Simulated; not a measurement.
## Cost against accuracy for a junction: linear C chain

Wanted: the settings that a converged conductance needs.

Main program and level: unnamed code; DFT PBE, plane waves, PAW; relaxation of a chain's period, in the first sound run; inputs show where later runs differ.

Report form: the programs' logs are mostly left out.

## (1) Set-up

The cell holds 1 atom: 1 C. Its edges and angles: a = 7.500 Å, b = 7.500 Å, c = 1.414 Å, α = 90.0°, β = 90.0°, γ = 90.0°. Vacuum lies along a and b. The structure's axis is c.

Structure file:

```cif
data_structure
_symmetry_space_group_name_H-M 'P 1'
_symmetry_Int_Tables_number 1
_cell_length_a 7.5000
_cell_length_b 7.5000
_cell_length_c 1.4136
_cell_angle_alpha 90.000
_cell_angle_beta 90.000
_cell_angle_gamma 90.000
_cell_volume 79.52
loop_
_atom_site_label
_atom_site_type_symbol
_atom_site_fract_x
_atom_site_fract_y
_atom_site_fract_z
_atom_site_occupancy
C1 C 0.50000 0.50000 0.00000 1
```

## (2) Relaxation of atoms and period

Band widths follow the bond lengths, so the chain is relaxed first. The atoms and the third cell vector are free; the box across stays fixed as vacuum. Moments are seeded so that a magnetic state can form if it lies lower. A Fermi-Dirac smearing is set since the result may be a metal. The pressure printed is a third of the stress's trace over the whole box, vacuum included; only the stress along the axis is relaxed.

File input.yaml:

```yaml
crystal:
  lattice:
    - [7.5, 0.0, 0.0]
    - [0.0, 7.5, 0.0]
    - [0.0, 0.0, 1.4136]
  atoms:
    - { symbol: C, position: [0.5, 0.5, 0.0], spin: 0.3 }
magnetization:
  spin_polarized: true
kpoints:
  mp_grid: { grid: [1, 1, 57] }
scf:
  occupations: { method: fermi_dirac, width: 0.05 }
hamiltonian:
  xc: pbe
relax:
  cell: { fix: [a, b, alpha, beta, gamma] }
  max_steps: 60
```

On the command line:

```
dft run input.yaml --threads 4 --pin off --max-ram 8192MiB --backend cpu --events-out ev --progress --plain --runs-dir out
```

Run time: 2 s. Hardware: 4 threads of AMD EPYC 9R45, shared host; peak memory 0.37 GiB; 6.6 s of CPU time.

Relaxation path:

```tsv
step	energy less that of the first step (eV)	largest force component (eV/Å)	pressure (GPa)	volume (Å³)
1	0.0000	0.0000	-6.62	79.52
2	-0.3864	0.0000	-3.76	75.64
3	-0.5166	0.0000	0.53	71.76
4	-0.5183	0.0000	0.01	72.16
5*	-0.5170	0.0000	-0.02	72.16
6	-0.5170	0.0000	0.01	72.14
7*	-0.5170	0.0000	0.01	72.14
```

Relaxation steps marked * repeat the geometry before them on a plane-wave basis chosen anew for their cell, so energy and pressure can jump there.

```tsv
cell as run	before	after	change
c (Å)	1.414	1.283	-9.3 %
```

The relaxed structure:

```
C
1.0
     7.50000    0.00000    0.00000
     0.00000    7.50000    0.00000
     0.00000    0.00000    1.28252
C
1
Direct
  0.50000 0.50000 0.00000
```

This step gave:

```yaml
energy_at_zero_smearing: -249.9572 eV
cell_length_along_the_wire: 1.283 Å
```

The cell's length comes to 1.283 Å with no moment.

## (3) Transmission, lattice sites 14, setting base run

This step: DFT PBE, plane waves, PAW; transmission of a junction in a chain.

System of this step: linear C chain, one bond stretched by 0.5 Å. The cell holds 14 atoms: 14 C. Cell: a = 7.500 Å, b = 7.500 Å, c = 18.455 Å, α = 90.0°, β = 90.0°, γ = 90.0°. Vacuum lies along a and b. The structure's axis is c.

The base run has 14 atoms, a box of 7.5 Å, 420 eV and a smearing of 0.05 eV. The cell is read as a scatterer between two semi-infinite leads, named by two sites one period apart, and the states in its potential are matched to the leads' at each energy.

File input.yaml:

```yaml
crystal:
  lattice:
    - [7.5, 0.0, 0.0]
    - [0.0, 7.5, 0.0]
    - [0.0, 0.0, 18.4552177083]
  atoms:
    - { symbol: C, position: [0.5, 0.5, 0.0] }
    - { symbol: C, position: [0.5, 0.5, 0.069493385] }
    - { symbol: C, position: [0.5, 0.5, 0.13898677] }
    - { symbol: C, position: [0.5, 0.5, 0.208480155] }
    - { symbol: C, position: [0.5, 0.5, 0.27797354] }
    - { symbol: C, position: [0.5, 0.5, 0.347466925] }
    - { symbol: C, position: [0.5, 0.5, 0.41696031] }
    - { symbol: C, position: [0.5, 0.5, 0.513546305] }
    - { symbol: C, position: [0.5, 0.5, 0.58303969] }
    - { symbol: C, position: [0.5, 0.5, 0.652533075] }
    - { symbol: C, position: [0.5, 0.5, 0.72202646] }
    - { symbol: C, position: [0.5, 0.5, 0.791519845] }
    - { symbol: C, position: [0.5, 0.5, 0.86101323] }
    - { symbol: C, position: [0.5, 0.5, 0.930506615] }
kpoints:
  mp_grid: { grid: [1, 1, 7] }
scf:
  occupations: { method: fermi_dirac, width: 0.05 }
hamiltonian:
  xc: pbe
output:
  transmission:
    e_range: [-2, 2]
    de: 0.035
    kmesh: [1, 1]
    reduced_basis: true
    leads: [[13, 0]]
  write_potential: true
  write_density: true
  volumetric_format: npy
```

The job ended after 5.3 s (4 threads; peak memory 1.4 GiB; 18 s of CPU time).

This step gave:

```yaml
energy_at_zero_smearing: -3496.1935 eV
transmission_at_the_energy_nearest_the_fermi_level_one_spin: 1.235
channels_at_the_energy_nearest_the_fermi_level_one_spin: 2
step_of_the_lead_s_hamiltonian: 7.1 meV
conductance_of_the_lead_as_this_run_defines_it: 2.000 G₀
conductance_of_the_junction: 1.235 G₀
```

The transmission, one spin by energy, zero at the Fermi level:

```tsv
energy (eV)	transmission, one spin
-2.000	0.888
-1.895	0.902
-1.790	0.918
-1.685	0.937
-1.615	0.950
-1.510	0.972
-1.405	0.995
-1.300	1.02
-1.195	1.04
-1.090	1.07
-0.985	1.10
-0.915	1.11
-0.810	1.14
-0.705	1.16
-0.600	1.18
-0.495	1.19
-0.390	1.21
-0.285	1.22
-0.215	1.22
-0.110	1.23
-0.005	1.24
0.100	1.24
0.205	1.24
0.310	1.23
0.415	1.23
0.485	1.22
0.590	1.22
0.695	1.21
0.800	1.20
0.905	1.19
1.010	1.19
1.115	1.18
1.185	1.17
1.290	1.17
1.395	1.16
1.500	1.16
1.605	1.16
1.710	1.15
1.815	1.15
1.885	1.15
```

The open channels of the lead, one spin stays at 2 for energy from -2 to 1.99 eV.

By hand: the program gives 1.7011 × 10^14 S/m² over the cell's cross-section of 56.25 Å² = 5.625 × 10^-19 m², so one cell conducts 9.569 × 10^-5 S. Divided by G0 = 2e²/h = 7.748 × 10^-5 S this is 1.23 G0, a resistance of 10.5 kΩ.

The conductance is 1.23 G₀, with 2 channels a spin open in the lead. The lead's Hamiltonian steps by 7.1 meV, which the program lets pass, though it counts in the error estimate.

## (4) Transmission between the leads, lattice sites 8, k-mesh 1×1×12

System of this step: linear C chain, one bond stretched by 0.5 Å. The cell holds 8 atoms: 8 C. Its edges and angles: a = 7.500 Å, b = 7.500 Å, c = 10.760 Å, α = 90.0°, β = 90.0°, γ = 90.0°. Vacuum lies along a and b. The structure's axis is c.

From the base run, the number of lead atoms is changed: the potential has to level off between the scatterer and its image for the ends to act as leads. Against the base run, the mesh along the wire has 12 points against 7.

File input.yaml:

```yaml
crystal:
  lattice:
    - [7.5, 0.0, 0.0]
    - [0.0, 7.5, 0.0]
    - [0.0, 0.0, 10.7601244047]
  atoms:
    - { symbol: C, position: [0.5, 0.5, 0.0] }
    - { symbol: C, position: [0.5, 0.5, 0.119191517] }
    - { symbol: C, position: [0.5, 0.5, 0.238383034] }
    - { symbol: C, position: [0.5, 0.5, 0.357574551] }
    - { symbol: C, position: [0.5, 0.5, 0.523233932] }
    - { symbol: C, position: [0.5, 0.5, 0.642425449] }
    - { symbol: C, position: [0.5, 0.5, 0.761616966] }
    - { symbol: C, position: [0.5, 0.5, 0.880808483] }
kpoints:
  mp_grid: { grid: [1, 1, 12] }
scf:
  occupations: { method: fermi_dirac, width: 0.05 }
hamiltonian:
  xc: pbe
output:
  transmission:
    e_range: [-2, 2]
    de: 0.035
    kmesh: [1, 1]
    reduced_basis: true
    leads: [[7, 0]]
  write_potential: true
  write_density: true
  volumetric_format: npy
```

It took 3.6 s on 4 threads; peak memory 0.85 GiB.

The run finished; it serves as a test, and its numbers are not taken as the result.

## (5) The open system, lattice sites 10, k-mesh 1×1×10

System of this step: linear C chain, one bond stretched by 0.5 Å. The cell holds 10 atoms: 10 C. Cell: a = 7.500 Å, b = 7.500 Å, c = 13.325 Å, α = 90.0°, β = 90.0°, γ = 90.0°. Vacuum lies along a and b. The structure's axis is c.

From the base run, the number of lead atoms is changed: the potential has to level off between the scatterer and its image for the ends to act as leads. Against the base run, the mesh along the wire has 10 points against 7.

File input.yaml:

```yaml
crystal:
  lattice:
    - [7.5, 0.0, 0.0]
    - [0.0, 7.5, 0.0]
    - [0.0, 0.0, 13.3251555059]
  atoms:
    - { symbol: C, position: [0.5, 0.5, 0.0] }
    - { symbol: C, position: [0.5, 0.5, 0.096247699] }
    - { symbol: C, position: [0.5, 0.5, 0.192495397] }
    - { symbol: C, position: [0.5, 0.5, 0.288743096] }
    - { symbol: C, position: [0.5, 0.5, 0.384990794] }
    - { symbol: C, position: [0.5, 0.5, 0.518761507] }
    - { symbol: C, position: [0.5, 0.5, 0.615009206] }
    - { symbol: C, position: [0.5, 0.5, 0.711256904] }
    - { symbol: C, position: [0.5, 0.5, 0.807504603] }
    - { symbol: C, position: [0.5, 0.5, 0.903752301] }
kpoints:
  mp_grid: { grid: [1, 1, 10] }
scf:
  occupations: { method: fermi_dirac, width: 0.05 }
hamiltonian:
  xc: pbe
output:
  transmission:
    e_range: [-2, 2]
    de: 0.035
    kmesh: [1, 1]
    reduced_basis: true
    leads: [[9, 0]]
  write_potential: true
  write_density: true
  volumetric_format: npy
```

It took 3.8 s on 4 threads; peak memory 1 GiB; 13 s of CPU time.

The two runs compared:

```tsv
quantity	unsound run	this run	difference
transmission at the energy nearest the Fermi level, one spin	1.2081	1.2192	-0.0110
step of the lead's Hamiltonian (meV)	13.4	13.2	0.200
conductance of the junction (G₀)	1.2082	1.2191	-0.0110
```

The conductance is 1.22 G₀, with 2 channels a spin open in the lead. The conductance lies -1.3 % from that of the first transmission run. The lead's Hamiltonian steps by 13.2 meV, which the program lets pass, though it counts in the error estimate.

## (6) The open system, lattice sites 22, k-mesh 1×1×5

System of this step: linear C chain, one bond stretched by 0.5 Å. The cell holds 22 atoms: 22 C. Its edges and angles: a = 7.500 Å, b = 7.500 Å, c = 28.715 Å, α = 90.0°, β = 90.0°, γ = 90.0°. Vacuum lies along a and b. The structure's axis is c.

From the base run, the number of lead atoms is changed: the potential has to level off between the scatterer and its image for the ends to act as leads. Against the base run, the mesh along the wire has 5 points against 7.

File input.yaml:

```yaml
crystal:
  lattice:
    - [7.5, 0.0, 0.0]
    - [0.0, 7.5, 0.0]
    - [0.0, 0.0, 28.715342113]
  atoms:
    - { symbol: C, position: [0.5, 0.5, 0.0] }
    - { symbol: C, position: [0.5, 0.5, 0.044663078] }
    - { symbol: C, position: [0.5, 0.5, 0.089326155] }
    - { symbol: C, position: [0.5, 0.5, 0.133989233] }
    - { symbol: C, position: [0.5, 0.5, 0.17865231] }
    - { symbol: C, position: [0.5, 0.5, 0.223315388] }
    - { symbol: C, position: [0.5, 0.5, 0.267978465] }
    - { symbol: C, position: [0.5, 0.5, 0.312641543] }
    - { symbol: C, position: [0.5, 0.5, 0.35730462] }
    - { symbol: C, position: [0.5, 0.5, 0.401967698] }
    - { symbol: C, position: [0.5, 0.5, 0.446630775] }
    - { symbol: C, position: [0.5, 0.5, 0.508706147] }
    - { symbol: C, position: [0.5, 0.5, 0.553369225] }
    - { symbol: C, position: [0.5, 0.5, 0.598032302] }
    - { symbol: C, position: [0.5, 0.5, 0.64269538] }
    - { symbol: C, position: [0.5, 0.5, 0.687358457] }
    - { symbol: C, position: [0.5, 0.5, 0.732021535] }
    - { symbol: C, position: [0.5, 0.5, 0.776684612] }
    - { symbol: C, position: [0.5, 0.5, 0.82134769] }
    - { symbol: C, position: [0.5, 0.5, 0.866010767] }
    - { symbol: C, position: [0.5, 0.5, 0.910673845] }
    - { symbol: C, position: [0.5, 0.5, 0.955336922] }
kpoints:
  mp_grid: { grid: [1, 1, 5] }
scf:
  occupations: { method: fermi_dirac, width: 0.05 }
hamiltonian:
  xc: pbe
output:
  transmission:
    e_range: [-2, 2]
    de: 0.035
    kmesh: [1, 1]
    reduced_basis: true
    leads: [[21, 0]]
  write_potential: true
  write_density: true
  volumetric_format: npy
```

Elapsed: 7.4 s, on 4 threads; peak memory 2.2 GiB.

The conductance is 1.25 G₀, with 2 channels a spin open in the lead. The conductance lies +1.5 % from that of the first transmission run. The lead's Hamiltonian steps by 3.4 meV, which the program lets pass, though it counts in the error estimate.

## (7) The open system, box width 5 Å

System of this step: linear C chain, one bond stretched by 0.5 Å. The cell holds 14 atoms: 14 C. Cell: a = 5.000 Å, b = 5.000 Å, c = 18.455 Å, α = 90.0°, β = 90.0°, γ = 90.0°. The structure's axis is c.

From the base run, the box is changed in width: a narrow box couples the chain to its images, a wide one costs plane waves.

File input.yaml:

```yaml
crystal:
  lattice:
    - [5.0, 0.0, 0.0]
    - [0.0, 5.0, 0.0]
    - [0.0, 0.0, 18.4552177083]
  atoms:
    - { symbol: C, position: [0.5, 0.5, 0.0] }
    - { symbol: C, position: [0.5, 0.5, 0.069493385] }
    - { symbol: C, position: [0.5, 0.5, 0.13898677] }
    - { symbol: C, position: [0.5, 0.5, 0.208480155] }
    - { symbol: C, position: [0.5, 0.5, 0.27797354] }
    - { symbol: C, position: [0.5, 0.5, 0.347466925] }
    - { symbol: C, position: [0.5, 0.5, 0.41696031] }
    - { symbol: C, position: [0.5, 0.5, 0.513546305] }
    - { symbol: C, position: [0.5, 0.5, 0.58303969] }
    - { symbol: C, position: [0.5, 0.5, 0.652533075] }
    - { symbol: C, position: [0.5, 0.5, 0.72202646] }
    - { symbol: C, position: [0.5, 0.5, 0.791519845] }
    - { symbol: C, position: [0.5, 0.5, 0.86101323] }
    - { symbol: C, position: [0.5, 0.5, 0.930506615] }
kpoints:
  mp_grid: { grid: [1, 1, 7] }
scf:
  occupations: { method: fermi_dirac, width: 0.05 }
hamiltonian:
  xc: pbe
output:
  transmission:
    e_range: [-2, 2]
    de: 0.035
    kmesh: [1, 1]
    reduced_basis: true
    leads: [[13, 0]]
  write_potential: true
  write_density: true
  volumetric_format: npy
```

Wall time 2 s (4 threads); peak memory 0.78 GiB; 7 s of CPU time.

The run finished; it serves as a test, and its numbers are not taken as the result.

The two runs compared:

```tsv
quantity	this run	sound run	difference
energy at zero smearing (eV)	-3494.9	-3496.2	1.33
transmission at the energy nearest the Fermi level, one spin	1.2242	1.2351	-0.0109
step of the lead's Hamiltonian (meV)	5.7	7.1	-1.40
conductance of the lead as this run defines it (G₀)	2.0000	2.0000	-8.1e-6
conductance of the junction (G₀)	1.2240	1.2350	-0.0109
```

One result that differs is the step of the lead's Hamiltonian, 5.7 meV against 7.1 meV.

## (8) The open system, box width 6 Å

The cell differs from the one that the last finished run ended in (a 5.000 → 6.000 Å, b 5.000 → 6.000 Å).

Edit input.yaml of step 7 so:

```diff
@@ -2,4 +2,4 @@
   lattice:
-    - [5.0, 0.0, 0.0]
-    - [0.0, 5.0, 0.0]
+    - [6.0, 0.0, 0.0]
+    - [0.0, 6.0, 0.0]
     - [0.0, 0.0, 18.4552177083]
```

Elapsed: 3.1 s, on 4 threads; peak memory 1 GiB; 11 s of CPU time.

The conductance is 1.23 G₀, with 2 channels a spin open in the lead. The conductance lies -0.3 % from that of the first transmission run. The cell's energy moves by +0.25 eV against the base run, a measure of how much the chain feels its images. The lead's Hamiltonian steps by 4.0 meV, which the program lets pass, though it counts in the error estimate.

## (9) Transmission between the leads, box width 10 Å

The cell differs from that of the last finished run only in the vacuum's length (a 6.000 → 10.000 Å, b 6.000 → 10.000 Å).

Edit input.yaml of step 8 so:

```diff
@@ -2,4 +2,4 @@
   lattice:
-    - [6.0, 0.0, 0.0]
-    - [0.0, 6.0, 0.0]
+    - [10.0, 0.0, 0.0]
+    - [0.0, 10.0, 0.0]
     - [0.0, 0.0, 18.4552177083]
```

Elapsed: 11 s, on 4 threads; peak memory 2.2 GiB; 36 s of CPU time.

The transmission, one spin by energy, zero at the Fermi level:

```tsv
energy (eV)	transmission, one spin
-2.00	0.888
-1.90	0.903
-1.79	0.919
-1.69	0.937
-1.58	0.958
-1.48	0.980
-1.37	1.00
-1.23	1.04
-1.12	1.06
-1.02	1.09
-0.92	1.11
-0.81	1.14
-0.70	1.16
-0.60	1.18
-0.49	1.19
-0.39	1.21
-0.28	1.22
-0.18	1.23
-0.07	1.23
-0.01	1.24
0.07	1.24
0.10	1.24
0.17	1.24
0.28	1.23
0.38	1.23
0.48	1.22
0.59	1.22
0.69	1.21
0.80	1.20
0.91	1.20
1.01	1.19
1.11	1.18
1.22	1.17
1.36	1.17
1.47	1.16
1.57	1.16
1.68	1.16
1.78	1.15
1.89	1.15
1.99	1.15
```

The conductance is 1.24 G₀, with 2 channels a spin open in the lead. The conductance lies +0.1 % from that of the first transmission run. The lead's Hamiltonian steps by 6.3 meV, which the program lets pass, though it counts in the error estimate.

## (10) The open system, 14 atoms, cutoff 250 eV

From the base run, the cutoff is changed: it sets the number of plane waves, and with it time and memory. Against the base run, the cutoff is 250 eV against 420.

Edit input.yaml of step 9 so:

```diff
@@ -2,4 +2,4 @@
   lattice:
-    - [10.0, 0.0, 0.0]
-    - [0.0, 10.0, 0.0]
+    - [7.5, 0.0, 0.0]
+    - [0.0, 7.5, 0.0]
     - [0.0, 0.0, 18.4552177083]
@@ -36 +36,3 @@
   volumetric_format: npy
+basis:
+  ecutwfc: "250 eV"
```

The job ended after 16 s (4 threads; peak memory 1.2 GiB).

The run finished; it serves as a test, and its numbers are not taken as the result.

Side by side:

```tsv
quantity	this run	sound run	difference
energy at zero smearing (eV)	-3488.7	-3496.2	7.54
transmission at the energy nearest the Fermi level, one spin	1.2319	1.2351	-0.00324
step of the lead's Hamiltonian (meV)	7.2	7.1	0.100
conductance of the junction (G₀)	1.2317	1.2350	-0.00327
```

## (11) The open system, 14 atoms, cutoff 330 eV

From the base run, the cutoff is changed: it sets the number of plane waves, and with it time and memory. Against the base run, the cutoff is 330 eV against 420.

Edit input.yaml of step 10 so:

```diff
@@ -37,2 +37,2 @@
 basis:
-  ecutwfc: "250 eV"
+  ecutwfc: "330 eV"
```

Elapsed: 3.6 s, on 4 threads; peak memory 1 GiB; 12 s of CPU time.

Transmission, one spin against energy, zero at the Fermi level:

energy (eV), transmission, one spin and a bar from the least value:
```
    -2.00       0.89 
    -1.90       0.90 #
    -1.79       0.92 ###
    -1.69       0.94 ####
    -1.58       0.96 ######
    -1.48       0.98 ########
    -1.37       1.01 ##########
    -1.23       1.04 #############
    -1.12       1.06 ###############
    -1.02       1.09 #################
    -0.92       1.11 ####################
    -0.81       1.14 ######################
    -0.70       1.16 #######################
    -0.60       1.18 #########################
    -0.49       1.19 ##########################
    -0.39       1.21 ############################
    -0.28       1.22 #############################
    -0.18       1.23 #############################
    -0.07       1.23 ##############################
    -0.01       1.23 ##############################
     0.07       1.24 ##############################
     0.10       1.24 ##############################
     0.17       1.23 ##############################
     0.28       1.23 ##############################
     0.38       1.23 #############################
     0.48       1.22 #############################
     0.59       1.22 ############################
     0.69       1.21 ############################
     0.80       1.20 ###########################
     0.91       1.19 ##########################
     1.01       1.18 ##########################
     1.11       1.18 #########################
     1.22       1.17 ########################
     1.36       1.16 ########################
     1.47       1.16 #######################
     1.57       1.16 #######################
     1.68       1.15 #######################
     1.78       1.15 #######################
     1.89       1.15 #######################
     1.99       1.15 #######################
```

The conductance is 1.23 G₀, with 2 channels a spin open in the lead. The conductance lies -0.0 % from that of the first transmission run. The lead's Hamiltonian steps by 7.9 meV, which the program lets pass, though it counts in the error estimate.

(Part 1 of 2 ends here.)

[Logs are printed without paths, hosts, clocks, repeated set-up lines and the standing remarks that a program may print on its own settings, such as how far it seeks lower states.]

[Hosts, paths, dates, database ids (printed as entryN), source tags and the programs' standing remarks are cut or masked in the printed files.]
